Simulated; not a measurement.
# AlAs (model cell, started as CsCl type), mode at q = (0.25, 0.25, 0.25) of 119.0i cm⁻¹, pattern of space group no. 166: energy from the parent against largest atomic shift, fitted and tested on a withheld row

System: AlAs (model cell, started as CsCl type), mode at q = (0.25, 0.25, 0.25) of 119.0i cm⁻¹, pattern of space group no. 166, 4 Al and 4 As in the cell. Cell as run: a = 4.651, b = 4.651, c = 8.056 Å, angles 73.2, 73.2, 60.0°, 8 atoms. From the study “What AlAs (model cell, started as CsCl type) distorts into”.

Method: DFT PBE, scalar-relativistic, plane waves, PAW; PAW set soft_1. Settings shared by all rows: cutoff 420 eV, Methfessel-Paxton occupations, smearing width 0.2 eV. Each path keeps the symmetry of its pattern, so a lower phase may lie along a pattern not tried. The starting cell was built on a prototype and not taken from a measurement, so the phase need not exist.

Results; the value marked ? is withheld:

| largest atomic shift (Å) | energy from the parent (meV/atom) |
| --- | --- |
| 0 | 0.00 |
| 0.04 | ? |
| 0.08 | -2.34 |
| 0.14 | -6.17 |
| 0.22 | -11.95 |
| 0.32 | -16.89 |
| 0.45 | -12.20 |
| 0.6 | 19.00 |

Q: Fit the rows given and predict the energy from the parent at largest atomic shift = 0.04 Å.

**Law.** Measured from the parent, where it is zero, the energy is expanded in even powers of the amplitude, as for a mode whose two signs are alike. In symbols, E = c2 u² + c4 u⁴ + c6 u⁶, with energy from the parent in meV/atom.

**Fit.** Least squares on 6 rows gives c2 = -315.054, c4 = 1572.81 and c6 = -1531.15.

| largest atomic shift (Å) | computed | fit | computed − fit |
| --- | --- | --- | --- |
| 0.08 | -2.34 | -1.952 | -0.388 |
| 0.14 | -6.17 | -5.582 | -0.588 |
| 0.22 | -11.95 | -11.738 | -0.212 |
| 0.32 | -16.89 | -17.413 | 0.523 |
| 0.45 | -12.20 | -12.018 | -0.182 |
| 0.6 | 19.00 | 18.979 | 0.021 |

The quadratic term is negative, so the parent is unstable along this mode; the fit's minimum lies at u = 0.349 Å, 17.8 meV/atom down.

**Prediction.** At largest atomic shift = 0.04 Å the law predicts -0.500 meV/atom. The computed value is -0.63 meV/atom, 0.130 below the prediction. The row lies between zero, where the law vanishes, and the first fitted row, so this is an interpolation. The miss is smaller than the rms residual of the fit, 0.376.

Wall times in the study that this comes from, which may hold more runs than are used here (PBE, AlAs, cutoff 420 eV), all on 4 threads of Intel Xeon Platinum 8488C (Sapphire Rapids), shared host:

| run | atoms | k-mesh | q-mesh | runs | wall time |
| --- | --- | --- | --- | --- | --- |
| SCF | 2 | 6×6×6 | – | 1 | 0.33 s |
| cell relaxation | 2 | 6×6×6 | – | 1 | 1.5 s |
| cell relaxation | 2 | 12×12×12 | – | 2 | 1.7 to 2.4 s each |
| DFPT phonons | 2 | 12×12×12 | – | 1 | 5.4 s |
| DFPT phonons | 2 | 12×12×12 | 4×4×4 | 1 | 2 min |
| SCF | 4 | 12×10×10 | – | 8 | 2 to 2.7 s each |
| cell relaxation | 4 | 12×10×10 | – | 1 | 2.2 min |
| cell relaxation | 4 | 6×6×4 | – | 1 | 6.9 s |
| DFPT phonons and Raman tensors | 4 | 6×6×4 | – | 1 | 2.9 min |
| SCF | 8 | 10×10×10 | – | 8 | 7.6 to 9.8 s each |

[Hosts, paths, dates, database ids (printed as entryN), source tags and the programs' standing remarks are cut or masked in the printed files.]
